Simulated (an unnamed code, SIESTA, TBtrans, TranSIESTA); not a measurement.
# two Pt(111) faces with their outer planes 4.4 Å apart: electron transport, part 3 of 4

Aim: how much does the transmission of two Pt(111) faces with their outer planes 4.4 Å apart hang on the level of theory, and what does each level cost? The current runs along the third cell vector; the first and last atoms are layers of the leads.

SIESTA 5.4.2, TranSIESTA 5.4.2, TBtrans 5.4.2 and the unnamed code; PBE, numerical atomic orbitals (DZP), PseudoDojo norm-conserving files converted to PSML; other levels are named step by step (the session's first sound run).

So far, conductance (G₀): step 4 (T(E) at 0 V, case PBE, DZP) 0.124. Also open channels of the lead: step 4 1.72.

## Step 6: The junction at zero bias, case basis TZP

This step: PBE, numerical atomic orbitals (TZP), PseudoDojo norm-conserving files converted to PSML; open system by non-equilibrium Green functions (TranSIESTA 5.4.2).

Changed here: basis TZP. A smaller basis is cheaper as a rule and a larger one more complete; the conductance shows what that is worth. The electrode was run again at this level first.

DEV.fdf

```
SystemLabel DEV
NumberOfAtoms 12
NumberOfSpecies 1
%block ChemicalSpeciesLabel
  1 78 Pt
%endblock ChemicalSpeciesLabel
LatticeConstant 1.0 Ang
%block LatticeVectors
  2.807214 0.000000 0.000000
  1.403607 2.431119 0.000000
  0.000000 0.000000 29.612886
%endblock LatticeVectors
AtomicCoordinatesFormat Ang
%block AtomicCoordinatesAndAtomicSpecies
  0.000000 0.000000 1.146040 1
  1.403607 0.810373 3.438121 1
  2.807214 1.620746 5.730201 1
  0.000000 0.000000 8.022282 1
  1.403607 0.810373 10.314363 1
  2.807214 1.620746 12.606443 1
  0.000000 0.000000 17.006443 1
  1.403607 0.810373 19.298524 1
  2.807214 1.620746 21.590604 1
  0.000000 0.000000 23.882685 1
  1.403607 0.810373 26.174765 1
  2.807214 1.620746 28.466846 1
%endblock AtomicCoordinatesAndAtomicSpecies
XC.Functional GGA
XC.Authors PBE
PAO.BasisSize TZP
PAO.EnergyShift 0.01 Ry
PAO.SplitNorm 0.15
Mesh.Cutoff 300 Ry
ElectronicTemperature 300 K
Spin non-polarized
MaxSCFIterations 200
SCF.MustConverge true
SCF.DM.Tolerance 0.002
SCF.H.Tolerance 0.03 eV
TS.SCF.DM.Tolerance 0.0001
TS.SCF.H.Tolerance 2.205e-04 Ry
SCF.Mixer.Method Pulay
SCF.Mixer.Weight 0.05
SCF.Mixer.History 10
WriteMullikenPop 1
%block kgrid.MonkhorstPack
  10 0 0 0.0
  0 10 0 0.0
  0 0 2 0.0
%endblock kgrid.MonkhorstPack
%block TS.Elecs
  Left
  Right
%endblock TS.Elecs
%block TS.Elec.Left
  HS ELEC.TSHS
  DM-init bulk
  chemical-potential Left
  semi-inf-direction -A3
  electrode-position 1
  bulk true
  Eta 0.0001 eV
  Out-of-core false
  tbt.Out-of-core false
%endblock TS.Elec.Left
%block TS.Elec.Right
  HS ELEC.TSHS
  DM-init bulk
  chemical-potential Right
  semi-inf-direction +A3
  electrode-position end -1
  bulk true
  Eta 0.0001 eV
  Out-of-core false
  tbt.Out-of-core false
%endblock TS.Elec.Right
%block TS.ChemPots
  Left
  Right
%endblock TS.ChemPots
%block TS.ChemPot.Left
  mu V/2
  contour.eq
    begin
      C-Left
      T-Left
    end
%endblock TS.ChemPot.Left
%block TS.Contour.C-Left
  part circle
  from -120.0 eV + V/2 to -10 kT + V/2
  points 40
  method g-legendre
%endblock TS.Contour.C-Left
%block TS.Contour.T-Left
  part tail
  from prev to inf
  points 10
  method g-fermi
%endblock TS.Contour.T-Left
%block TS.ChemPot.Right
  mu -V/2
  contour.eq
    begin
      C-Right
      T-Right
    end
%endblock TS.ChemPot.Right
%block TS.Contour.C-Right
  part circle
  from -120.0 eV - V/2 to -10 kT - V/2
  points 40
  method g-legendre
%endblock TS.Contour.C-Right
%block TS.Contour.T-Right
  part tail
  from prev to inf
  points 10
  method g-fermi
%endblock TS.Contour.T-Right
TS.Elecs.Neglect.Principal true
TS.Contours.Eq.Pole 2.5 eV
%block TS.Contours.nEq
  neq
%endblock TS.Contours.nEq
%block TS.Contour.nEq.neq
  part line
  from -|V|/2 - 5 kT to |V|/2 + 5 kT
  delta 0.02 eV
  method mid-rule
%endblock TS.Contour.nEq.neq
Diag.ParallelOverK true
SaveElectrostaticPotential true
DM.UseSaveDM true
SolutionMethod transiesta
TS.Voltage 0 eV
TS.SCF.dQ.Converge false
TS.Contours.nEq.Eta 0.005 eV
```

Launch:

```console
OMP_NUM_THREADS=1 mpirun -n 4 siesta DEV.fdf > tzp.scf0.out
```

The program printed:

```text
[...]
initatomlists: Number of atoms, orbitals, and projectors:     12   300   384
siesta: k-grid: Number of k-points = 116
ts: Voltage                                         =    0.0000 Volts
Attempting to read DM, EDM from TSDE file... Failed...
Attempting to read DM from file... Failed...
InitMesh: MESH = 30 x 30 x 320 = 288000
[...]
iscf     Eharris(eV)        E_KS(eV)     FreeEng(eV)     dDmax    Ef(eV) dHmax(eV)
[...]
ts-scf:   11   -49990.604551   -49990.640571   -49990.640571  0.000302 -3.313135  0.006341
[...]
ts-scf:   13   -49990.696290   -49990.652999   -49990.652999  0.000579 -3.313135  0.002247
ts-q:   107.434    53.435     0.566    53.435     0.566 -0.837E-04
ts-scf:   14   -49990.641497   -49990.647297   -49990.647297  0.000056 -3.313135  0.001581
[...]
SCF Convergence by DM+H criterion
max |DM_out - DM_in|         :     0.0000562260
max |H_out - H_in|      (eV) :     0.0015812411
     Q(TS) - Q(dev)          :    -0.0000837424
SCF cycle converged after 14 iterations
Total charge                  [Q]  :    215.99992
Excess charge                [dQ]  : -8.37424E-05
siesta:         Total =  -42629.218216
siesta:         Fermi =      -3.313135
Job completed
```

The open region is not held to a fixed charge; it ends 8.4e-5 electron under neutrality, which is small.

## Step 7: Transmission at zero bias, case basis TZP

This step: PBE, numerical atomic orbitals (TZP), PseudoDojo norm-conserving files converted to PSML; open system by non-equilibrium Green functions (TBtrans 5.4.2).

TBT.fdf

```
TS.Voltage 0 eV
%block TBT.k
  18 0 0 0.0
  0 18 0 0.0
  0 0 1 0.0
%endblock TBT.k
%block TBT.Contour.line
  from -1.02 eV to 1.02 eV
  delta 0.04 eV
  method mid-rule
%endblock TBT.Contour.line
TBT.T.Bulk true
TBT.DOS.Gf true
TBT.T.Eig 0
TBT.Elecs.Eta 0.0001 eV
%include DEV.fdf
```

Launch:

```console
OMP_NUM_THREADS=1 mpirun -n 4 tbtrans TBT.fdf > tzp.tbt0.out
```

The program printed:

```text
[set-up: chosen lines alone; mixer, timer, moment and ruler lines and repeats of a warning are left out throughout]
                           *  WELCOME TO TBtrans  *
reinit: Reading from file TBT.fdf
reinit: System Label: DEV
tbt: Number of transport k-points = 164
tbt: Electronic temperature (reference)             =  300.0000 K
tbt: No applied bias
tbt:           >> Electrodes <<
tbt: >> Left
tbt:   Chemical shift                               =    0.000000 eV
tbt:   Electronic temperature                       =  300.000000 K
[...]
tbt:   Chemical shift                               =    0.000000 eV
tbt:   Electronic temperature                       =  300.000000 K
tbt:   Electrode self-energy imaginary Eta          =  0.1000E-03 eV
ts:              >> TBtrans contour <<
 Left principal cell is perfect!
 Right principal cell is perfect!
Region (6): [A]-device
  [ 4 -- 9 ]
  [ 1 -- 3 ]
  [ 4 -- 5 ]
  [ 10 -- 12 ]
  [ 8 -- 9 ]
Region (4): [TRI] device region
tbt: Estimated file size of DEV.TBT.nc: 9.677 MB
[...]
Currents (ensure entire Fermi function window):
Left -> Right, V [V] / I [A]:  0.00000     V /  0.00000     A
Left -> Right, V [V] / P [W]:  0.00000     V /  0.00000     W
```

One spin. The transmission by energy, zero at the Fermi level:

energy (eV), transmission and a bar from the least value:
```
   -1.000      0.225 ############################
   -0.920      0.219 ###########################
   -0.800      0.235 ##############################
   -0.720      0.155 ##############
   -0.600      0.168 ################
   -0.520      0.203 #######################
   -0.440      0.185 ####################
   -0.360      0.213 #########################
   -0.320      0.182 ###################
   -0.240      0.174 #################
   -0.160      0.180 ###################
   -0.040      0.129 ########
    0.000      0.115 #####
    0.040      0.114 #####
    0.160      0.095 #
    0.240      0.090 
    0.320      0.091 
    0.440      0.093 #
    0.520      0.095 #
    0.600      0.098 ##
    0.720      0.101 ##
    0.800      0.104 ###
    0.920      0.110 ####
    0.960      0.111 ####
    1.000      0.096 #
```

The conductance is 0.121 G0, 2.3 % under that of the case PBE, DZP. Per area that is a resistance of 0.00727 Ω µm², or 6.77 fΩ m² once the contact resistance of the lead's 1.758 channels (thermal mean) is taken off.

## Step 8: Self-consistent junction, 0 V, case two zetas on s and p semicore shells

This step: PBE, numerical atomic orbitals (DZP), PseudoDojo norm-conserving files converted to PSML; open system by non-equilibrium Green functions (TranSIESTA 5.4.2).

Changed here: two zetas on s and p semicore shells. A second zeta on the semicore shells lowers the energy and can shift d bands. The electrode was run again at this level first.

Changes to DEV.fdf since step 6:

```diff
@@ -29,3 +29,3 @@
 XC.Authors PBE
-PAO.BasisSize TZP
+PAO.BasisSize DZP
 PAO.EnergyShift 0.01 Ry
@@ -45,2 +45,13 @@
 WriteMullikenPop 1
+%block PAO.Basis
+Pt 4
+  n=5 0 2
+    0.0 0.0
+  n=6 0 2 P 1
+    0.0 0.0
+  n=5 1 2
+    0.0 0.0
+  n=5 2 2
+    0.0 0.0
+%endblock PAO.Basis
 %block kgrid.MonkhorstPack
@@ -62,3 +73,3 @@
   Eta 0.0001 eV
-  Out-of-core false
+  Out-of-core true
   tbt.Out-of-core false
@@ -73,3 +84,3 @@
   Eta 0.0001 eV
-  Out-of-core false
+  Out-of-core true
   tbt.Out-of-core false
```

Launch:

```console
OMP_NUM_THREADS=1 mpirun -n 4 siesta DEV.fdf > semicore.scf0.out
```

The program printed:

```text
[...]
initatomlists: Number of atoms, orbitals, and projectors:     12   276   384
siesta: k-grid: Number of k-points = 116
ts: Voltage                                         =    0.0000 Volts
Attempting to read DM, EDM from TSDE file... Failed...
Attempting to read DM from file... Failed...
InitMesh: MESH = 30 x 30 x 320 = 288000
[...]
iscf     Eharris(eV)        E_KS(eV)     FreeEng(eV)     dDmax    Ef(eV) dHmax(eV)
[...]
ts-scf:   29   -50017.427486   -50017.417920   -50017.417920  0.000300 -3.224757  0.007411
[...]
ts-scf:   31   -50017.418964   -50017.419780   -50017.419780  0.000034 -3.224757  0.006287
ts-q:   107.635    53.635     0.365    53.635     0.365  0.132E-03
ts-scf:   32   -50017.403451   -50017.411698   -50017.411698  0.000083 -3.224757  0.002150
[...]
SCF Convergence by DM+H criterion
max |DM_out - DM_in|         :     0.0000834646
max |H_out - H_in|      (eV) :     0.0021498242
     Q(TS) - Q(dev)          :     0.0001319884
SCF cycle converged after 32 iterations
Total charge                  [Q]  :    216.00013
Excess charge                [dQ]  :  1.31988E-04
siesta:         Total =  -42630.247297
siesta:         Fermi =      -3.224757
Job completed
```

The open region is not held to a fixed charge; it ends 1.3e-4 electron over neutrality, which is small.

## Step 9: T(E) at 0 V, case two zetas on s and p semicore shells

This step: PBE, numerical atomic orbitals (DZP), PseudoDojo norm-conserving files converted to PSML; open system by non-equilibrium Green functions (TBtrans 5.4.2).

TBT.fdf is that of step 7.

Launch:

```console
OMP_NUM_THREADS=1 mpirun -n 4 tbtrans TBT.fdf > semicore.tbt0.out
```

The program printed:

```text
[set-up: chosen lines alone; mixer, timer, moment and ruler lines and repeats of a warning are left out throughout]
                           *  WELCOME TO TBtrans  *
reinit: Reading from file TBT.fdf
reinit: System Label: DEV
tbt: Number of transport k-points = 164
tbt: Electronic temperature (reference)             =  300.0000 K
tbt: No applied bias
tbt:           >> Electrodes <<
tbt: >> Left
tbt:   Chemical shift                               =    0.000000 eV
tbt:   Electronic temperature                       =  300.000000 K
[...]
tbt:   Chemical shift                               =    0.000000 eV
tbt:   Electronic temperature                       =  300.000000 K
tbt:   Electrode self-energy imaginary Eta          =  0.1000E-03 eV
ts:              >> TBtrans contour <<
 Left principal cell is perfect!
 Right principal cell is perfect!
Region (6): [A]-device
  [ 4 -- 9 ]
  [ 1 -- 3 ]
  [ 4 -- 5 ]
  [ 10 -- 12 ]
  [ 8 -- 9 ]
Region (4): [TRI] device region
tbt: Estimated file size of DEV.TBT.nc: 8.911 MB
[...]
Currents (ensure entire Fermi function window):
Left -> Right, V [V] / I [A]:  0.00000     V /  0.00000     A
Left -> Right, V [V] / P [W]:  0.00000     V /  0.00000     W
```

One spin. The transmission by energy, zero at the Fermi level:

```
energy (eV)  transmission
     -1.000         0.221
     -0.920         0.214
     -0.880         0.206
     -0.800         0.242
     -0.720         0.155
     -0.640         0.161
     -0.600         0.172
     -0.520         0.198
     -0.440         0.188
     -0.360         0.206
     -0.320         0.183
     -0.240         0.172
     -0.160         0.189
     -0.120         0.153
     -0.040         0.132
      0.000         0.117
      0.040         0.117
      0.120         0.107
      0.160        0.0960
      0.240        0.0917
      0.320        0.0927
      0.360        0.0932
      0.440        0.0937
      0.520        0.0959
      0.600        0.0983
      0.640        0.0996
      0.720         0.102
      0.800         0.106
      0.880         0.109
      0.920         0.109
      1.000        0.0963
```

The conductance is 0.124 G0, within 0.5 % of that of the case PBE, DZP. Per area that is a resistance of 0.00713 Ω µm², or 6.63 fΩ m² once the contact resistance of the lead's 1.781 channels (thermal mean) is taken off.

## Step 10: The junction at zero bias, case energy shift 0.02 Ry

This step: PBE, numerical atomic orbitals (DZP), PseudoDojo norm-conserving files converted to PSML; open system by non-equilibrium Green functions (TranSIESTA 5.4.2).

Changed here: energy shift 0.02 Ry. The energy shift sets how far the orbitals reach: a smaller one gives longer tails, which matter for tunnelling. The electrode was run again at this level first.

Changes to DEV.fdf since step 8:

```diff
@@ -30,3 +30,3 @@
 PAO.BasisSize DZP
-PAO.EnergyShift 0.01 Ry
+PAO.EnergyShift 0.02 Ry
 PAO.SplitNorm 0.15
@@ -45,13 +45,2 @@
 WriteMullikenPop 1
-%block PAO.Basis
-Pt 4
-  n=5 0 2
-    0.0 0.0
-  n=6 0 2 P 1
-    0.0 0.0
-  n=5 1 2
-    0.0 0.0
-  n=5 2 2
-    0.0 0.0
-%endblock PAO.Basis
 %block kgrid.MonkhorstPack
```

Launch:

```console
OMP_NUM_THREADS=1 mpirun -n 4 siesta DEV.fdf > short.scf0.out
```

The program printed:

```text
[...]
initatomlists: Number of atoms, orbitals, and projectors:     12   228   384
siesta: k-grid: Number of k-points = 116
ts: Voltage                                         =    0.0000 Volts
Attempting to read DM, EDM from TSDE file... Failed...
Attempting to read DM from file... Failed...
InitMesh: MESH = 30 x 30 x 320 = 288000
[...]
iscf     Eharris(eV)        E_KS(eV)     FreeEng(eV)     dDmax    Ef(eV) dHmax(eV)
[...]
ts-scf:   11   -49979.033096   -49979.083135   -49979.083135  0.000616 -2.468937  0.305155
[...]
ts-scf:   13   -49979.122092   -49979.096197   -49979.096197  0.000317 -2.468937  0.004240
ts-q:   107.466    53.467     0.534    53.467     0.534  0.291E-03
ts-scf:   14   -49979.095859   -49979.096002   -49979.096002  0.000016 -2.468937  0.001360
[...]
SCF Convergence by DM+H criterion
max |DM_out - DM_in|         :     0.0000164462
max |H_out - H_in|      (eV) :     0.0013597556
     Q(TS) - Q(dev)          :     0.0002908504
SCF cycle converged after 14 iterations
Total charge                  [Q]  :    216.00029
Excess charge                [dQ]  :  2.90850E-04
siesta:         Total =  -42616.680525
siesta:         Fermi =      -2.468937
Job completed
```

The open region is not held to a fixed charge; it ends 2.9e-4 electron over neutrality, which is small.

## Step 11: Transmission at zero bias, case energy shift 0.02 Ry

This step: PBE, numerical atomic orbitals (DZP), PseudoDojo norm-conserving files converted to PSML; open system by non-equilibrium Green functions (TBtrans 5.4.2).

TBT.fdf is that of step 9.

Launch:

```console
OMP_NUM_THREADS=1 mpirun -n 4 tbtrans TBT.fdf > short.tbt0.out
```

The program printed:

```text
[set-up: chosen lines alone; mixer, timer, moment and ruler lines and repeats of a warning are left out throughout]
                           *  WELCOME TO TBtrans  *
reinit: Reading from file TBT.fdf
reinit: System Label: DEV
tbt: Number of transport k-points = 164
tbt: Electronic temperature (reference)             =  300.0000 K
tbt: No applied bias
tbt:           >> Electrodes <<
tbt: >> Left
tbt:   Chemical shift                               =    0.000000 eV
tbt:   Electronic temperature                       =  300.000000 K
[...]
tbt:   Chemical shift                               =    0.000000 eV
tbt:   Electronic temperature                       =  300.000000 K
tbt:   Electrode self-energy imaginary Eta          =  0.1000E-03 eV
ts:              >> TBtrans contour <<
 Left principal cell is perfect!
 Right principal cell is perfect!
Region (6): [A]-device
  [ 4 -- 9 ]
  [ 1 -- 3 ]
  [ 4 -- 5 ]
  [ 10 -- 12 ]
  [ 8 -- 9 ]
Region (5): [TRI] device region
tbt: Estimated file size of DEV.TBT.nc: 7.380 MB
[...]
Currents (ensure entire Fermi function window):
Left -> Right, V [V] / I [A]:  0.00000     V /  0.00000     A
Left -> Right, V [V] / P [W]:  0.00000     V /  0.00000     W
```

One spin. Transmission against energy, zero at the Fermi level:

energy (eV), transmission and a bar from the least value:
```
   -1.000      0.179 ###########################
   -0.920      0.162 #######################
   -0.880      0.164 #######################
   -0.800      0.189 ##############################
   -0.720      0.126 ##############
   -0.640      0.127 ##############
   -0.600      0.135 ################
   -0.520      0.146 ###################
   -0.440      0.153 #####################
   -0.400      0.157 ######################
   -0.360      0.157 ######################
   -0.320      0.154 #####################
   -0.240      0.148 ####################
   -0.160      0.167 ########################
   -0.120      0.124 #############
   -0.040      0.104 ########
    0.000      0.094 ######
    0.040      0.100 #######
    0.120      0.080 ##
    0.160      0.075 #
    0.240      0.072 
    0.320      0.073 
    0.360      0.076 #
    0.440      0.075 #
    0.520      0.077 #
    0.600      0.079 ##
    0.640      0.080 ##
    0.720      0.082 ###
    0.800      0.084 ###
    0.880      0.087 ####
    0.920      0.087 ####
    1.000      0.077 #
```

The conductance is 0.101 G0, 19 % under that of the case PBE, DZP. Per area that is a resistance of 0.00874 Ω µm², or 8.23 fΩ m² once the contact resistance of the lead's 1.749 channels (thermal mean) is taken off.

## Step 12: Self-consistent junction, 0 V, case periodic cell

This step: PBE, numerical atomic orbitals (DZP), PseudoDojo norm-conserving files converted to PSML; periodic run of the junction (SIESTA 5.4.2).

Changed here: periodic cell. A periodic run needs no contour and no self-energies in its cycle; at zero bias it agrees with the open one where the leads screen well.

Changes to DEV.fdf since step 10:

```diff
@@ -30,3 +30,3 @@
 PAO.BasisSize DZP
-PAO.EnergyShift 0.02 Ry
+PAO.EnergyShift 0.01 Ry
 PAO.SplitNorm 0.15
@@ -37,6 +37,4 @@
 SCF.MustConverge true
-SCF.DM.Tolerance 0.002
-SCF.H.Tolerance 0.03 eV
-TS.SCF.DM.Tolerance 0.0001
-TS.SCF.H.Tolerance 2.205e-04 Ry
+SCF.DM.Tolerance 0.0001
+SCF.H.Tolerance 0.001 eV
 SCF.Mixer.Method Pulay
@@ -134,5 +132,3 @@
 DM.UseSaveDM true
-SolutionMethod transiesta
-TS.Voltage 0 eV
-TS.SCF.dQ.Converge false
-TS.Contours.nEq.Eta 0.005 eV
+SolutionMethod diagon
+TS.HS.Save true
```

Launch:

```console
OMP_NUM_THREADS=1 mpirun -n 4 siesta DEV.fdf > periodic.scf0.out
```

The program printed:

```text
[...]
initatomlists: Number of atoms, orbitals, and projectors:     12   228   384
siesta: k-grid: Number of k-points = 116
Attempting to read DM from file... Failed...
InitMesh: MESH = 30 x 30 x 320 = 288000
[...]
iscf     Eharris(eV)        E_KS(eV)     FreeEng(eV)     dDmax    Ef(eV) dHmax(eV)
[...]
scf:   36   -42628.182350   -42628.182345   -42628.234582  0.000060 -2.320849  0.003105
   scf:   37   -42628.182333   -42628.182339   -42628.234582  0.000077 -2.321135  0.004582
   scf:   38   -42628.182353   -42628.182346   -42628.234583  0.000103 -2.321254  0.000651
   scf:   39   -42628.182345   -42628.182345   -42628.234583  0.000052 -2.321368  0.000964
[...]
SCF Convergence by DM+H criterion
max |DM_out - DM_in|         :     0.0000524844
max |H_out - H_in|      (eV) :     0.0009641390
SCF cycle converged after 39 iterations
siesta:         Total =  -42628.182345
siesta:         Fermi =      -2.321368
Job completed
```

Counted from each run's Fermi level, the end layer's on-site energies lie 0.0041 eV from those of the bulk electrode, a small step on average.

(Continued in part 4 of 4.)

[Logs are printed without paths, hosts, clocks, repeated set-up lines and the standing remarks that a program may print on its own settings, such as how far it seeks lower states.]

[Hosts, paths, dates, database ids (printed as entryN), source tags and the programs' standing remarks are cut or masked in the printed files.]

[The hand estimate by Mott's formula is printed only where it lies within 25 % of the full integral.]
